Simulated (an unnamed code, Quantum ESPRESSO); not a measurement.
# STM maps of honeycomb BAs, 1 layer, part 2 of 2

Aim: filled- and empty-state images of honeycomb BAs, 1 layer in the Tersoff-Hamann picture.

Quantum ESPRESSO 7.5; plane-wave DFT, PBE, GBRV ultrasoft pseudopotentials; geometry and cross-check by the unnamed code with PAW datasets.

So far. Step 4 (Potential by pp.x): The vacuum is flat to 0.1 meV/Å, so its level is well defined. Inside the slab the curve depends on the local part of the pseudopotentials; only the vacuum level has a meaning of its own.

### 7. States from 0 to 1 eV

Contents of ildos1.in:

```
&inputpp
  prefix = 'nscf'
  outdir = './out'
  filplot = 'ildos1.dat'
  plot_num = 10
  emin = -2.2632
  emax = -1.2632
/
```

The run is started by

```sh
OMP_NUM_THREADS=1 mpirun -n 2 pp.x -in ildos1.in > ildos1.out
```

This step gave:

```
corrugation, 0 to 1 eV, current set at 2.5 Å                                   : 0.9139 Å
corrugation, 0 to 1 eV, current set at 3.5 Å                                   : 0.4953 Å
decay constant κ of the states from 0 to 1 eV (the density falls as exp(−2κz)) : 1.484 Å⁻¹
```

Window 0 to 1 eV. Planar mean of the window's density against height over the top atom:

| height over the top atom (Å) | planar mean of the window's density (e/Å³) |
| --- | --- |
| 1.50 | 0.00245 |
| 1.70 | 0.00149 |
| 1.90 | 8.8e-4 |
| 2.10 | 5.1e-4 |
| 2.30 | 2.9e-4 |
| 2.50 | 1.7e-4 |
| 2.70 | 9.4e-5 |
| 2.90 | 5.3e-5 |
| 3.10 | 2.9e-5 |
| 3.30 | 1.6e-5 |
| 3.50 | 8.9e-6 |
| 3.70 | 4.8e-6 |
| 3.90 | 2.6e-6 |
| 4.10 | 1.4e-6 |
| 4.30 | 7.7e-7 |
| 4.50 | 4.2e-7 |
| 4.70 | 2.3e-7 |
| 4.90 | 1.2e-7 |

Density over a1 and a2. Window 0 to 1 eV about the Fermi level; constant height, 2.5 Å over the top atom.

Values in units of 1e-4 e/Å³, 12 rows by 16 columns, each cell a mean:
```
0.5 0.7 0.9 1.2 1.6 2.0 2.2 2.4 2.3 2.1 1.8 1.4 1.1 0.8 0.6 0.5
0.8 1.0 1.4 1.8 2.2 2.6 2.8 2.8 2.6 2.3 1.9 1.5 1.1 0.8 0.7 0.6
1.1 1.5 1.9 2.4 2.8 3.1 3.2 3.1 2.8 2.4 1.9 1.5 1.1 0.9 0.8 0.9
1.6 2.0 2.5 2.9 3.2 3.4 3.4 3.1 2.7 2.3 1.8 1.4 1.2 1.0 1.1 1.2
2.0 2.4 2.8 3.1 3.3 3.3 3.2 2.9 2.5 2.0 1.7 1.4 1.3 1.2 1.4 1.6
2.1 2.5 2.8 3.0 3.0 3.0 2.8 2.5 2.1 1.8 1.6 1.4 1.4 1.4 1.6 1.8
2.0 2.3 2.4 2.5 2.5 2.4 2.2 2.0 1.8 1.6 1.5 1.5 1.5 1.5 1.7 1.8
1.7 1.8 1.9 1.9 1.9 1.8 1.7 1.6 1.5 1.5 1.5 1.5 1.5 1.5 1.6 1.6
1.3 1.3 1.3 1.3 1.3 1.3 1.3 1.4 1.4 1.5 1.5 1.5 1.4 1.4 1.3 1.3
0.9 0.9 0.9 0.9 1.0 1.1 1.2 1.4 1.5 1.5 1.5 1.4 1.3 1.2 1.1 1.0
0.6 0.6 0.7 0.8 0.9 1.1 1.4 1.5 1.7 1.7 1.6 1.4 1.2 1.0 0.8 0.7
0.5 0.5 0.7 0.9 1.1 1.4 1.7 1.9 2.0 1.9 1.7 1.4 1.1 0.9 0.7 0.5
```
Columns: a1 from 0 to 0.967; rows upwards: a2 from 0 to 0.967.

Tip height over the top atom over a1 and a2. Window 0 to 1 eV about the Fermi level; constant current, set by the mean density at 2.5 Å.

Ten even steps from '0' (1.84 Å) to '9' (2.74 Å), each cell a mean:
```
012334566778888888777665432100
123455677888888888877665432111
234566778889999988877665432222
445677888999999998877665443333
556778889999999998877665444344
667788999999999998877665544455
677889999999999988877665555556
778899999999999988877665555666
788899999999999888776666666677
888899999999998887776666666777
888899999999888877776666667777
888888999888888777766666677777
788888888888777777766666677777
777777777777777776666666677777
777777777766666666666666666666
666666666666666666666666666666
555555555556666666666666666555
444444445555666667766666655544
333333344555666777776666554433
111123344556667777776665544322
000123345566777777777665543211
000123456677778887777665433210
```
Columns: a1 from 0 to 0.967; rows upwards: a2 from 0 to 0.967.

Density over a1 and a2. Window 0 to 1 eV about the Fermi level; constant height, 3.5 Å over the top atom.

Ten even steps from '_' (0.41 × 1e-5 e/Å³) to '@' (1.68 × 1e-5 e/Å³), each cell a mean:
```
________....::::----====++++++++++++====----::::....________
______....::----==++++************++++====--::::....________
__....::::--==++++****##########****++++==--::::....________
....::----==++**####%%%%%%%%%%####****++==--::::....______..
..::--====++**####%%%%@@@@@@%%%%##****++==--::::............
::--====++**##%%%%@@@@@@@@@@%%%%##**++====--::::..........::
--====++**##%%%%@@@@@@@@@@@@%%####**++==----::::........::::
--==++**##%%%%@@@@@@@@@@@@%%%%##**++====--::::::......::::--
==++****##%%%%@@@@@@@@@@%%%%##**++++==----::::::..::::::----
==++**####%%%%%%@@@@%%%%####**++++==----::::::....::::::--==
==++****####%%%%%%%%%%##****++++==----::::::::..::::::----==
==++++****##########****++++====----::::..........::::----==
====++++************++++====------::::............::::----==
========++++++++++======------::::::..............::::------
------==========--------::::::::................::::::::----
::::------------::::::::::::::::................::::::::::::
::::::::::::::::::::::::::....::..................::::::::::
........................::..::::::::::::::::::..............
..________..__..........::::::::::::::::::::::::........__..
______________......::::::::------------::::::::......______
____________......::::--------======------::::::....________
__________......::::----================----::::....________
```
Columns: a1 from 0 to 0.967; rows upwards: a2 from 0 to 0.967.

Tip height over the top atom over a1 and a2. Window 0 to 1 eV about the Fermi level; constant current, set by the mean density at 3.5 Å.

Ten even steps from '_' (3.21 Å) to '@' (3.70 Å), each cell a mean:
```
____....::--====++******############****++++====--::..______
__....----==++****######%%%%%%%%%%####****++====--::....____
..::--====++**####%%%%%%%%%%%%%%%%%%####**++++==--::........
::--==++****####%%%%@@@@@@@@@@%%%%%%####**++====--::::....::
--==++****##%%%%@@@@@@@@@@@@@@@@%%%%####**++====--::::::::--
==++**####%%%%@@@@@@@@@@@@@@@@@@%%%%####**++====----::----==
++**####%%%%@@@@@@@@@@@@@@@@@@@@%%%%##**++++====--------====
****##%%%%@@@@@@@@@@@@@@@@@@@@%%%%##****++++==--------====++
**####%%%%@@@@@@@@@@@@@@@@@@%%%%####**++++======--======++**
**##%%%%%%@@@@@@@@@@@@@@@@%%%%####****++======----====++++**
**####%%%%%%@@@@@@@@%%%%%%%%####****++========--======++++**
**####%%%%%%%%%%%%%%%%%%####****++++======------======++****
****######%%%%%%%%######******++++========----========++++**
******############********++++========--------========++++**
++++++**********++++++++++==========----------==========++++
==++++++++++++++++==============----------------============
--============--====--====----==--========--------==----====
--::::--::------------------==================--------------
::......::::::::::------========================----::::::::
..____......::::----======++++++++++++++++====------::::....
________....::----====++++++**********++++++====--::::....__
______....::----==++++******************++++==----::....____
```
Columns: a1 from 0 to 0.967; rows upwards: a2 from 0 to 0.967.

### 8. Image for the window -0.3 to 0 eV

Contents of ildos2.in:

```
&inputpp
  prefix = 'nscf'
  outdir = './out'
  filplot = 'ildos2.dat'
  plot_num = 10
  emin = -2.5632
  emax = -2.2632
/
```

The run is started by

```sh
OMP_NUM_THREADS=1 mpirun -n 2 pp.x -in ildos2.in > ildos2.out
```

Window -0.3 to 0 eV. The planar mean of the window's density stays at 0 e/Å³ for height over the top atom from 1.5 to 4.9 Å.

The density is 0 e/Å³ all over the map of a1 and a2.

### 9. Image for the window 0 to 2.2 eV

Contents of ildos3.in:

```
&inputpp
  prefix = 'nscf'
  outdir = './out'
  filplot = 'ildos3.dat'
  plot_num = 10
  emin = -2.2632
  emax = -0.0632
/
```

The run is started by

```sh
OMP_NUM_THREADS=1 mpirun -n 2 pp.x -in ildos3.in > ildos3.out
```

Numbers from this step:

```
corrugation, 0 to 2.2 eV, current set at 2.5 Å                                   : 0.3371 Å
corrugation, 0 to 2.2 eV, current set at 3.5 Å                                   : 0.1237 Å
decay constant κ of the states from 0 to 2.2 eV (the density falls as exp(−2κz)) : 1.414 Å⁻¹
```

Window 0 to 2.2 eV. The planar mean of the window's density by height over the top atom:

| height over the top atom (Å) | planar mean of the window's density (e/Å³) |
| --- | --- |
| 1.50 | 0.0123 |
| 1.70 | 0.00755 |
| 1.90 | 0.00453 |
| 2.10 | 0.00267 |
| 2.30 | 0.00156 |
| 2.50 | 9.1e-4 |
| 2.70 | 5.2e-4 |
| 2.90 | 3.0e-4 |
| 3.10 | 1.7e-4 |
| 3.30 | 9.7e-5 |
| 3.50 | 5.5e-5 |
| 3.70 | 3.1e-5 |
| 3.90 | 1.7e-5 |
| 4.10 | 9.7e-6 |
| 4.30 | 5.5e-6 |
| 4.50 | 3.1e-6 |
| 4.70 | 1.8e-6 |
| 4.90 | 9.9e-7 |

Tip height over the top atom over a1 and a2. Window 0 to 2.2 eV about the Fermi level; constant current, set by the mean density at 2.5 Å.

Ten even steps from '0' (2.30 Å) to '9' (2.63 Å), each cell a mean:
```
000122345566777777665443211000
001223455677778777665443211000
112334566778888887765443211101
223455677888998887765443221111
334566788999999887765443222222
445677889999999887765443333333
556778899999999887665544433444
567788999999998877665544444455
677888999999988877665555555556
677888999999888776666655556666
777888888888877766666666666666
777778888877776666666666666666
667777777776666666677777666666
666666666666666666777777666666
555555555555556667777776666555
444444444445556667777766655544
333333333444556667777666554443
222222223344556666666665544332
111111223344556666666555433221
000011223345566666666554332111
000011223445666666665543321100
000011234456666776665543221000
```
Columns: a1 from 0 to 0.967; rows upwards: a2 from 0 to 0.967.

### 10. The same in the unnamed code

A second code with its own PAW datasets, on the same atoms.

Level of this step: plane-wave DFT, PBE, unnamed-code PAW (unnamed code).

Contents of input.yaml:

```yaml
crystal:
  lattice:
    - [3.39, 0.0, 0.0]
    - [-1.695, 2.9358261188, 0.0]
    - [0.0, 0.0, 16.0]
  atoms:
    - { symbol: As, position: [0.6666666667, 0.3333333333, 0.5] }
    - { symbol: B, position: [0.3333333333, 0.6666666667, 0.5] }
kpoints:
  mp_grid: { grid: [24, 24, 1] }
hamiltonian:
  xc: pbe
scf:
  occupations: { method: fermi_dirac, width: 0.05 }
  convergence: { dr2_threshold: 1.0e-08 }
output:
  band_densities:
    - { e_range: [-1.0, 0.0] }
    - { e_range: [0.0, 1.0] }
    - { e_range: [-0.3, 0.0] }
    - { e_range: [0.0, 2.2] }
  write_potential: true
  write_density: true
  volumetric_format: npy
```

The run is started by

```sh
dft run input.yaml --threads 2 --pin off --max-ram 4096MiB --backend cpu --events-out ev --progress --plain --runs-dir out
```

It took 7.1 s on 2 threads; peak memory 0.44 GiB.

Numbers from this step:

| Quantity | Value |
| --- | --- |
| free energy | -5011.3433 eV |
| Fermi energy | -1.846 eV |
| gap by band count | 0.7631 eV |
| corrugation, -1 to 0 eV, current set at 3.5 Å | 1.120 Å |
| decay constant κ of the states from -1 to 0 eV (the density falls as exp(−2κz)) | 1.593 Å⁻¹ |
| apparent barrier height (κ/0.512)², -1 to 0 eV | 9.674 eV |
| corrugation, 0 to 1 eV, current set at 2.5 Å | 0.9177 Å |
| corrugation, 0 to 1 eV, current set at 3.5 Å | 0.4996 Å |
| decay constant κ of the states from 0 to 1 eV (the density falls as exp(−2κz)) | 1.519 Å⁻¹ |
| apparent barrier height (κ/0.512)², 0 to 1 eV | 8.793 eV |
| corrugation, 0 to 2.2 eV, current set at 2.5 Å | 0.3373 Å |
| corrugation, 0 to 2.2 eV, current set at 3.5 Å | 0.1167 Å |
| decay constant κ of the states from 0 to 2.2 eV (the density falls as exp(−2κz)) | 1.432 Å⁻¹ |
| apparent barrier height (κ/0.512)², 0 to 2.2 eV | 7.815 eV |

Tip height over the top atom over a1 and a2. Window -1 to 0 eV about the Fermi level; constant current, set by the mean density at 3.5 Å.

Values in Å, 12 rows by 16 columns, each cell a mean:
```
2.84 2.98 3.17 3.28 3.39 3.46 3.50 3.52 3.52 3.49 3.44 3.37 3.25 3.12 2.94 2.82
3.13 3.19 3.27 3.33 3.39 3.42 3.45 3.45 3.43 3.40 3.35 3.30 3.22 3.16 3.11 3.10
3.34 3.34 3.36 3.37 3.39 3.39 3.40 3.40 3.39 3.38 3.36 3.35 3.34 3.33 3.33 3.33
3.46 3.45 3.42 3.40 3.39 3.38 3.38 3.39 3.41 3.43 3.46 3.47 3.49 3.49 3.49 3.48
3.54 3.50 3.45 3.42 3.39 3.38 3.41 3.44 3.49 3.53 3.57 3.59 3.61 3.61 3.60 3.58
3.57 3.52 3.45 3.41 3.39 3.40 3.46 3.51 3.57 3.62 3.66 3.68 3.69 3.68 3.66 3.62
3.55 3.49 3.41 3.38 3.39 3.44 3.51 3.58 3.65 3.69 3.72 3.73 3.73 3.71 3.67 3.63
3.50 3.42 3.35 3.34 3.39 3.47 3.56 3.63 3.69 3.73 3.75 3.75 3.74 3.71 3.65 3.59
3.39 3.30 3.26 3.29 3.40 3.49 3.59 3.66 3.71 3.74 3.75 3.74 3.71 3.66 3.58 3.50
3.21 3.13 3.16 3.26 3.40 3.51 3.60 3.66 3.70 3.72 3.71 3.69 3.64 3.58 3.47 3.36
2.95 2.93 3.08 3.24 3.40 3.50 3.59 3.63 3.66 3.67 3.65 3.61 3.53 3.44 3.29 3.14
2.70 2.83 3.09 3.25 3.40 3.48 3.55 3.59 3.60 3.59 3.55 3.49 3.39 3.27 3.06 2.85
```
Columns: a1 from 0 to 0.958; rows upwards: a2 from 0 to 0.958.

Tip height over the top atom over a1 and a2. Window 0 to 1 eV about the Fermi level; constant current, set by the mean density at 2.5 Å.

Values in Å, 12 rows by 16 columns, each cell a mean:
```
1.95 2.08 2.26 2.37 2.49 2.55 2.60 2.62 2.62 2.59 2.53 2.46 2.33 2.21 2.03 1.92
2.17 2.29 2.43 2.52 2.60 2.65 2.68 2.68 2.66 2.62 2.55 2.46 2.33 2.21 2.09 2.07
2.35 2.45 2.55 2.62 2.68 2.71 2.72 2.71 2.68 2.63 2.55 2.46 2.34 2.26 2.21 2.25
2.48 2.55 2.64 2.69 2.73 2.74 2.74 2.72 2.67 2.61 2.53 2.45 2.37 2.33 2.34 2.39
2.55 2.61 2.67 2.71 2.73 2.74 2.72 2.69 2.63 2.58 2.50 2.45 2.40 2.39 2.43 2.48
2.58 2.63 2.67 2.69 2.70 2.69 2.67 2.63 2.58 2.53 2.48 2.45 2.44 2.45 2.48 2.53
2.57 2.60 2.63 2.64 2.63 2.62 2.59 2.56 2.52 2.49 2.47 2.46 2.46 2.47 2.50 2.53
2.51 2.52 2.54 2.54 2.53 2.52 2.50 2.48 2.47 2.47 2.46 2.46 2.46 2.47 2.48 2.49
2.40 2.40 2.40 2.40 2.40 2.41 2.42 2.43 2.45 2.46 2.46 2.46 2.44 2.43 2.41 2.40
2.24 2.22 2.23 2.25 2.29 2.33 2.39 2.43 2.46 2.47 2.47 2.45 2.41 2.37 2.31 2.27
2.02 2.01 2.08 2.16 2.27 2.35 2.43 2.47 2.50 2.50 2.48 2.44 2.37 2.30 2.19 2.10
1.86 1.92 2.09 2.22 2.36 2.44 2.51 2.54 2.56 2.55 2.50 2.45 2.35 2.24 2.07 1.93
```
Columns: a1 from 0 to 0.958; rows upwards: a2 from 0 to 0.958.

### 11. SCF with pw.x, with K_POINTS = [6, 6, 1] and nosym = True

A sensitivity test on the input.

Level of this step: plane-wave DFT, PBE, GBRV ultrasoft pseudopotentials (Quantum ESPRESSO 7.5).

Contents of scf.w0.in:

```
&control
  prefix = 'scf.w0'
  outdir = './out'
  pseudo_dir = './pseudo'
  calculation = 'scf'
  tprnfor = .true.
/
&system
  ibrav = 0
  nat = 2
  ntyp = 2
  ecutwfc = 40
  ecutrho = 200
  occupations = 'smearing'
  smearing = 'gaussian'
  degauss = 0.01
  nosym = .true.
/
&electrons
  conv_thr = 1e-07
  mixing_beta = 0.4
  electron_maxstep = 120
  mixing_mode = 'local-TF'
/
ATOMIC_SPECIES
  As  74.9216  as_pbe_v1.uspp.F.UPF
  B   10.8100  b_pbe_v1.4.uspp.F.UPF
CELL_PARAMETERS angstrom
  3.38999999998311 0.00000000000000 0.00000000000000
  -1.69499999999156 2.93582611881462 0.00000000000000
  0.00000000000000 0.00000000000000 16.00000000000000
ATOMIC_POSITIONS crystal
  As  0.666666666667 0.333333333333 0.500000000000
  B   0.333333333333 0.666666666667 0.500000000000
K_POINTS automatic
  6 6 1 0 0 0
```

The run is started by

```sh
OMP_NUM_THREADS=1 mpirun -n 2 pw.x -nk 2 -in scf.w0.in > scf.w0.out
```

The changed values were drawn from a wide range, not chosen for quality; the comparison shows what they did here together.

Beside the run it was changed from:

| quantity | this run | unchanged run | difference |
| --- | --- | --- | --- |
| free energy (eV) | -634.1488 | -634.1625 | 0.014 |
| SCF iterations | 12 | 12 |  |

The free energy moves by +6.8 meV an atom.

### 12. Summary of results

```
corrugation, -1 to 0 eV, current set at 3.5 Å  : 1.06 Å
corrugation, 0 to 1 eV, current set at 2.5 Å   : 0.91 Å
corrugation, 0 to 1 eV, current set at 3.5 Å   : 0.50 Å
corrugation, 0 to 2.2 eV, current set at 2.5 Å : 0.34 Å
corrugation, 0 to 2.2 eV, current set at 3.5 Å : 0.12 Å
```

In words: The largest range of heights, 1.06 Å, belongs to the window -1 to 0 eV. For filled states (-1 to 0 eV) the brightest point lies 0.0 Å, in the plane, from a top As atom, and the map's contrast (largest over least) is 39. For empty states (0 to 1 eV) the brightest point lies 0.0 Å, in the plane, from a top B atom, and the map's contrast (largest over least) is 7.5. A free electron at the Fermi level would decay with κ = 0.512 √4.53 = 1.09 1/Å; the first window decays with 1.55 1/Å, as deeper states and momentum along the surface both add to κ. Corrugations from the two codes differ by at most 0.06 Å. The images are Tersoff-Hamann maps for an s-wave tip at heights below those of a real microscope, with no tip-induced band bending. The Fermi level lies inside the gap, where the smearing puts it; windows count from there.

[Logs are printed without paths, hosts, clocks, repeated set-up lines and the standing remarks that a program may print on its own settings, such as how far it seeks lower states.]

[Hosts, paths, dates, database ids (printed as entryN), source tags and the programs' standing remarks are cut or masked in the printed files.]

[Maps of the electrostatic potential energy from the unnamed code leave out the sawtooth potential of an applied field or a dipole correction, so their vacuum need not be flat; planar profiles and work functions include it.]
